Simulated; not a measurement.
Gaps and forces of random alloy of the diamond Si-C (dilute carbon) line, x = 0.0312 (64 atoms) up the ladder of functionals. The cell holds 64 atoms: 62 Si and 2 C. Its edges and angles: a = 10.820 Å, b = 10.820 Å, c = 10.820 Å, α = 90.0°, β = 90.0°, γ = 90.0°. It derives from Si (diamond Si-C (dilute carbon)) and C, repeated 2×2×2. diamond Si-C (dilute carbon): 64 atoms, 2 of 64 Si sites given to C at random, cell and internal coordinates interpolated linearly between the end members (Vegard's rule); not relaxed, displaced by a Gaussian of 0.02 A. Lattice constants are starting values near those of PBE. The calculation used Kohn-Sham DFT, PBE, PAW (set soft_2), plane waves (and 7 further levels or steps), with cutoff 420 eV, 1×1×1 k-mesh, fixed occupations, threads 4, repeats 1×1×1, PAW set soft 2 in one of its runs. The free energy per atom is -623.5634 eV/atom, the density is 2.314 g/cm³ and the pressure is 1.754 GPa. The r.m.s. force component is 0.6207 eV/Å and the spacing of highest filled and lowest empty level is 0.3643 eV. The wall time of the 9 DFT runs is 8.3 min. It took 10 runs, 8.3 min in all on 4 threads of Intel Xeon 6975P-C (Granite Rapids), shared host (the runs of this entry). In order of size, the gap is 0.266 eV (PBEsol), 0.279 eV (LDA), 0.364 eV (PBE), 0.522 eV (r2SCAN), 0.981 eV (HSE06), 1.62 eV (B3LYP) and 1.67 eV (PBE0). Among the changes of functional, dispersion, potentials or spin set against this reference that can be judged, functional PBE0 moves the forces most, by 50 meV/Å r.m.s. (8.0 %). Left aside here: functional HSE06, support functions (46 meV/Å). One k-point samples the zone, so gaps and level spacings can miss the band edges. The geometry was built by rule, was displaced at random and isn't relaxed at this level: its force components are 0.62 eV/Å r.m.s. The host structure and its lattice constant were typed by rule, without a check against the phase diagram.

[Hosts, paths, dates, database ids (printed as entryN), source tags and the programs' standing remarks are cut or masked in the printed files.]
